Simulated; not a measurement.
# OCH3 on Zr(0001), hcp start, 2x2 cell: work function, bands and core levels, part 4 of 5

Aim: how the adsorbate changes the work function, the valence spectrum and the core levels in OCH3 on Zr(0001), hcp start, 2x2 cell.

DFT, PBE, plane-wave PAW, default files, scalar-relativistic.

So far, work function, upper face (eV): step 2 (the clean face) 4.16; step 3 (relaxation) 2.96.

## (4) Bands by layer (continued)

The DOS has structure finer than the step of the table below, so its rows give means over 1 eV, whole bins alone (the curve runs from -29.5 to 1.57 eV). Peaks (eV: height): total -26.8: 98.1, -8.2: 17.1, -4.8: 13.9, 0.9: 33.5; Zr 4d -1.8: 19.1, -0.8: 25.5, 0.3: 26.3, 0.9: 29.0; Zr 5s -4.0: 3.02, -3.2: 5.40, -2.6: 6.50, -2.2: 4.60; O 2p -8.3: 5.74, -4.8: 6.99; Zr 5p* -8.2: 0.337, -0.7: 1.09, 1.0: 2.31, 1.4: 2.15.

* holds the states left over by the projection beside any projected weight of its own. The DOS by E, zero at the Fermi level; means over each step; 7 of 10 lines; values in states/eV/cell:

```
E (eV)   total    Zr 4d    Zr 5s     O 2p   Zr 5p*     C 2p     H 1s
   -29       0        0        0        0        0        0        0
   -28    1.46   0.0156   0.0123  0.00524        0  0.00348   7.9e-4
   -27    76.8    0.661    0.472   0.0334        0  0.00627  0.00171
   -26    17.7   0.0782   0.0278   4.1e-4        0   5.9e-5   8.1e-6
   -25       0        0        0        0        0        0        0
   -24       0        0        0        0        0        0        0
   -23       0        0        0        0        0        0        0
   -22    1.98   0.0723   0.0433   0.0462   0.0859    0.156   0.0648
   -21  0.0232   8.5e-4   5.1e-4   5.4e-4  0.00101  0.00183   7.6e-4
   -20       0        0        0        0        0        0        0
   -19       0        0        0        0        0        0        0
   -18       0        0        0        0        0        0        0
   -17       0        0        0        0        0        0        0
   -16       0        0        0        0        0        0        0
   -15       0        0        0        0        0        0        0
   -14    1.91   0.0301  0.00948    0.215  0.00994   0.0752    0.567
   -13  0.0927  0.00146   4.6e-4   0.0105   4.9e-4  0.00366   0.0276
   -12       0        0        0        0        0        0        0
   -11       0        0        0        0        0        0        0
   -10       0        0        0        0        0        0        0
    -9   0.378   0.0214   0.0114    0.188  0.00773    0.104   0.0382
    -8    5.62    0.205   0.0890     1.99    0.111     2.23    0.966
    -7       0        0        0        0        0        0        0
    -6  3.4e-4        0   3.4e-4        0   2.8e-6        0        0
    -5    4.77    0.415    0.917     2.10   0.0679    0.575    0.690
    -4    2.32    0.182     2.02   0.0382   0.0673  0.00666  0.00773
    -3    8.30     3.89     4.15   0.0386    0.207  0.00510  0.00346
    -2    18.6     14.8     3.32   0.0964    0.417   0.0130  0.00843
    -1    22.5     20.2     1.52   0.0436    0.761  0.00990  0.00989
     0    24.8     21.3     1.86   0.0464     1.47   0.0105   0.0376
     1    27.6     23.8     1.54   0.0667     2.07   0.0117   0.0461
```

Simulated valence spectra by photon energy, shown to 13 eV, since a deeper line would dwarf them at some energies; the 100 % can be that line's tail at the edge; this run's widths, added to any smearing of the DOS itself: Gaussian 0.15 eV, Lorentzian 0.1 eV plus 0.08 an eV of depth. Table of intensity by binding energy, zero at the Fermi level; values in % of the maximum within 13 eV:

| binding energy (eV) | 21.2 eV | 40.8 eV | 1253.6 eV | 1486.7 eV | 8047.8 eV |
| --- | --- | --- | --- | --- | --- |
| -1 | 1.68 | 2.05 | 2.35 | 2.47 | 4.95 |
| 0 | 50.0 | 44.4 | 50.8 | 51.0 | 54.0 |
| 1 | 93.1 | 81.8 | 92.5 | 92.4 | 88.3 |
| 2 | 67.9 | 61.9 | 70.9 | 71.6 | 99.4 |
| 3 | 16.0 | 17.5 | 20.9 | 22.0 | 66.6 |
| 4 | 4.71 | 14.6 | 6.92 | 7.66 | 37.5 |
| 5 | 15.9 | 80.9 | 6.83 | 7.04 | 21.2 |
| 6 | 1.99 | 9.00 | 2.17 | 2.38 | 7.67 |
| 7 | 2.36 | 11.3 | 2.06 | 2.27 | 7.08 |
| 8 | 14.7 | 71.9 | 3.87 | 3.98 | 8.98 |
| 9 | 5.06 | 25.9 | 2.72 | 2.95 | 8.44 |
| 10 | 1.15 | 6.34 | 2.28 | 2.58 | 8.61 |
| 11 | 0.524 | 3.64 | 2.46 | 2.81 | 9.59 |
| 12 | - | 3.58 | 2.90 | 3.30 | 11.0 |

Maxima picked by a test of local sharpness, so broad peaks and shoulders can be missing; peaks within 0.45 eV of a curve's cut are left out. Valence peaks, by row:

```
photon energy (eV)  binding energy (eV)  height (% of the maximum within 13 eV)  main shell  its share (%)
              21.2                 8.25                                   19.06        C 2p          42.01
              21.2                 4.85                                   19.56        O 2p          53.17
              21.2                 1.85                                   71.85       Zr 4d           98.8
              21.2                 0.85                                     100       Zr 4d          99.48
              21.2                 0.15                                   76.93       Zr 4d          99.26
              40.8                26.85                                   126.6       Zr 4p          98.72
              40.8                 13.7                                   14.32        C 2s          34.52
              40.8                 8.25                                   94.44        O 2p          58.95
              40.8                 4.85                                     100        O 2p          78.82
              40.8                 1.85                                   65.62       Zr 4d             91
              40.8                 0.85                                   87.24       Zr 4d          96.37
              40.8                 0.15                                   68.19       Zr 4d          95.41
              1254                 26.8                                   392.2       Zr 4p          99.64
              1254                13.75                                   5.977       Zr 4p          51.86
              1254                  8.3                                   4.691       Zr 4p          33.02
              1254                  4.8                                   8.041       Zr 4d          40.64
              1254                  1.9                                   73.86       Zr 4d          91.83
              1254                  0.8                                     100       Zr 4d          95.65
              1254                 0.15                                   77.85       Zr 4d          94.77
              1487                 26.8                                     457       Zr 4p          99.68
              1487                13.75                                   6.486       Zr 4p           55.7
              1487                  8.3                                   4.754       Zr 4p          37.98
              1487                  4.8                                   8.247       Zr 4d          38.82
              1487                  1.9                                   74.39       Zr 4d          90.37
              1487                  0.8                                     100       Zr 4d          94.83
              1487                 0.15                                   78.04       Zr 4d           93.8
              8048                 26.8                                    1673       Zr 4p          99.81
              8048                13.85                                   17.34       Zr 4p          77.47
              8048                 8.35                                   9.957       Zr 4p          66.77
              8048                 2.15                                     100       Zr 5s          55.99
              8048                  0.8                                    99.3       Zr 4d          64.29
              8048                  0.2                                   82.93       Zr 4d          59.19
```

The planar mean, electrostatic potential oscillates, so the rows of the table below give means over windows of 1 Å about each position, cut where the curve ends. Its maxima inside the range that stand out by 2 % of the span (Å: eV): 1.4: 4.21, 8.9: -0.109, 11.4: 0.160, 14.0: -0.848, 17.4: 2.22. Its minima: 7.4: -18.0, 10.1: -17.9, 12.7: -17.8, 15.3: -17.6, 18.3: -0.598.

From the Fermi level. Table of planar mean, electrostatic potential by z; means over each step:

| z (Å) | planar mean, electrostatic potential (eV) |
| --- | --- |
| 0 | 3.65 |
| 1 | 4.01 |
| 2 | 4.21 |
| 3 | 4.20 |
| 4 | 4.17 |
| 5 | 3.87 |
| 6 | 1.56 |
| 7 | -10.9 |
| 8 | -10.5 |
| 9 | -2.34 |
| 10 | -15.1 |
| 11 | -4.06 |
| 12 | -6.36 |
| 13 | -13.9 |
| 14 | -2.57 |
| 15 | -13.9 |
| 16 | -7.10 |
| 17 | 0.969 |
| 18 | 0.429 |
| 19 | 2.03 |
| 20 | 2.93 |
| 21 | 2.96 |
| 22 | 2.96 |
| 23 | 2.96 |
| 24 | 2.96 |
| 25 | 3.19 |

The intensity has structure finer than the step of the table below, so its rows give means over 2 eV, whole bins alone (the curve runs from -29.5 to 1.38 eV). Peaks (eV: height): C K -8.2: 99.7, -4.8: 36.3; C K, E along x -8.2: 120, -4.8: 54.0; C K, E along y -8.2: 120, -4.8: 54.0; C K, E along z -21.8: 9.28, -8.3: 64.4; O K -8.3: 72.6, -4.8: 99.8.

Shapes are the site's partial DOS without matrix elements, which overweights lines from ligand s bands. Table of intensity by emission energy less the core level's binding energy, zero at the Fermi level; means over each step; 7 of 9 lines; values in % of the unpolarised maximum:

| emission energy less the core level's binding energy (eV) | C K | C K, E along x | C K, E along y | C K, E along z | O K | O K, E along x | O K, E along y |
| --- | --- | --- | --- | --- | --- | --- | --- |
| -28 | 0.231 | 0.0677 | 0.0677 | 0.557 | 0.424 | 0.414 | 0.414 |
| -26 | 0.281 | 0.0780 | 0.0780 | 0.687 | 0.392 | 0.383 | 0.383 |
| -24 | 0.626 | 0.0872 | 0.0873 | 1.70 | 0.303 | 0.156 | 0.156 |
| -22 | 2.43 | 0.112 | 0.112 | 7.08 | 0.730 | 0.131 | 0.131 |
| -20 | 0.947 | 0.151 | 0.151 | 2.54 | 0.411 | 0.151 | 0.151 |
| -18 | 0.418 | 0.217 | 0.217 | 0.820 | 0.378 | 0.199 | 0.199 |
| -16 | 0.551 | 0.340 | 0.340 | 0.973 | 0.798 | 0.293 | 0.293 |
| -14 | 2.00 | 0.613 | 0.613 | 4.76 | 3.93 | 0.491 | 0.491 |
| -12 | 1.63 | 1.45 | 1.45 | 2.00 | 2.14 | 1.05 | 1.05 |
| -10 | 7.42 | 8.10 | 8.11 | 6.05 | 7.11 | 4.96 | 4.96 |
| -8 | 50.4 | 59.8 | 59.8 | 31.7 | 39.2 | 31.5 | 31.5 |
| -6 | 8.87 | 12.2 | 12.2 | 2.30 | 19.1 | 26.4 | 26.4 |
| -4 | 11.3 | 16.5 | 16.5 | 0.954 | 32.5 | 48.0 | 48.0 |
| -2 | 1.35 | 1.11 | 1.11 | 1.82 | 4.84 | 6.52 | 6.51 |
| 0 | 0.634 | 0.555 | 0.555 | 0.779 | 1.58 | 2.04 | 2.04 |

Sums over each group's atoms; left-over states aren't shared out by site. Site centres, by row:

```
       group  element  shell  occupied states  centre of occupied part (eV)  centre up to the window's top (eV)
   adsorbate        H     1s            2.403                        -8.879                              -8.588
   adsorbate        C     2s            1.061                        -15.12                              -14.64
   adsorbate        C     2p            3.192                        -8.419                              -8.364
   adsorbate        O     2s            1.642                        -20.31                              -20.12
   adsorbate        O     2p            4.826                        -7.025                              -6.855
     layer 1       Zr     5s            3.338                        -3.651                              -2.863
     layer 1       Zr     4p            23.58                           -27                                 -27
     layer 1       Zr     4d             12.2                        -1.968                              -0.694
     layer 2       Zr     5s            3.271                        -3.938                              -3.339
     layer 2       Zr     4p            23.63                        -26.63                              -26.63
     layer 2       Zr     4d            12.57                        -1.885                             -0.6957
     layer 3       Zr     5s            3.299                        -3.874                              -3.254
     layer 3       Zr     4p            23.66                         -26.7                               -26.7
     layer 3       Zr     4d            12.49                        -1.818                             -0.6718
other layers       Zr     5s            3.646                        -3.029                              -2.313
other layers       Zr     4p            23.73                        -27.01                              -27.01
other layers       Zr     4d            12.19                        -1.498                             -0.4223
```

Window up to 1.6 eV. Shell moments, by row:

```csv
element,shell,occupied states an atom,centre of occupied part (eV),rms width of occupied part (eV),centre up to the window's top (eV),rms width up to the window's top (eV)
H,1s,0.8009,-8.879,4.073,-8.588,4.341
C,2s,1.061,-15.12,3.885,-14.64,4.687
C,2p,3.192,-8.419,3.674,-8.364,3.732
O,2s,1.642,-20.31,4.439,-20.12,4.831
O,2p,4.826,-7.025,3.394,-6.855,3.549
Zr,5s,0.8471,-3.607,4.946,-2.912,4.809
Zr,4p,5.912,-26.83,0.3273,-26.83,0.3273
Zr,5p*,0.141,-2.596,4.362,-0.561,3.269
Zr,4d,3.091,-1.793,3.387,-0.6179,2.851
```

Shapes are the site's partial DOS without matrix elements, which overweights lines from ligand s bands. Emission peaks, by row:

```
          line  energy (eV)  height (%)
           C K        -8.25         100
           C K        -4.85       36.47
C K, E along x         -8.2       120.5
C K, E along x        -4.85        54.2
C K, E along y         -8.2       120.5
C K, E along y        -4.85       54.18
C K, E along z        -21.8       9.305
C K, E along z        -13.7       7.399
C K, E along z        -8.35       65.11
           O K        -13.7       5.892
           O K         -8.3       73.15
           O K        -4.85         100
           O K           -2        6.04
O K, E along x         -8.2        59.1
O K, E along x        -4.85         149
O K, E along x        -2.05       8.136
O K, E along y         -8.2       59.07
O K, E along y        -4.85       149.1
O K, E along y        -2.05       8.134
O K, E along z        -13.7       16.63
O K, E along z        -8.35       107.3
    Zr L-beta2        -1.05         100
```

The spectra weight each projected shell by its atomic cross section (Dirac–Hartree–Slater) and angular factor, for linear light with the analyser at 54.7° from the polarisation. Broadening, on top of any smearing of the DOS itself: a Gaussian of 0.15 eV and a Lorentzian of 0.1 eV plus 0.08 times the binding energy (full widths), Fermi edge at 77 K. Each atom is damped by exp[−depth/(λ cos θ)], θ = 30° from the normal, λ from the universal curve. Curves are cut 10 eV under the photon energy, above any shell that the free atom's threshold puts out of reach, or at the lower edge of the window: 11.2 eV at 21.2 eV, 29.6 eV at 40.8 eV, 29.6 eV at 1253.6 eV, 29.6 eV at 1486.7 eV and 29.6 eV at 8047.8 eV. A star in tables and legends marks shells that hold the states left over by the projection (0.7 % of the filled ones), a stand-in for orbitals that the files don't project on. Dipole terms alone, which is rough above 3 keV; no background, satellites or final-state effects.

How the area divides among the shells (%):

```
shell  21.2 eV  40.8 eV  1253.6 eV  1486.7 eV  8047.8 eV
 H 1s      2.1      1.7        0.0        0.0        0.0
 C 2p      5.1      6.5        0.0        0.0        0.0
 O 2s      0.0      1.6        1.0        0.9        0.4
 O 2p      7.8     18.7        0.2        0.2        0.0
Zr 5s      0.1      0.3        1.2        1.3        3.3
Zr 4p      0.0     48.0       83.4       85.3       93.6
Zr 4d     84.9     21.9       13.8       12.0        2.4
```

Regions along c: top from 16.0 to 22.4 Å, middle from 10.5 to 15.4 Å, bottom from 3.5 to 9.9 Å. The top region begins above the slab's first layer, so it holds the added atoms alone, and the space between regions isn't listed.

The largest force component on a free atom is 0.009 eV/Å, so the atoms are at rest for these settings too. At the Fermi level the DOS is 27.40 states/eV a cell, and on the broadened curves Zr 4d holds 86 % of the total there.

Measured cost: 45 s on 8 threads of AMD EPYC 9R45 (Zen 5), shared host (SCF, states at listed k-points, fields at the nuclei and DOS, PBE, Zr16H3CO, 21 atoms, k-mesh 6×6×1, cutoff 420 eV).

(Part 4 of 5 ends here.)

[Logs are printed without paths, hosts, clocks, repeated set-up lines and the standing remarks that a program may print on its own settings, such as how far it seeks lower states.]

[Hosts, paths, dates, database ids (printed as entryN), source tags and the programs' standing remarks are cut or masked in the printed files.]

[Maps of the electrostatic potential energy from the program leave out the sawtooth potential of an applied field or a dipole correction, so their vacuum need not be flat; work functions include it.]
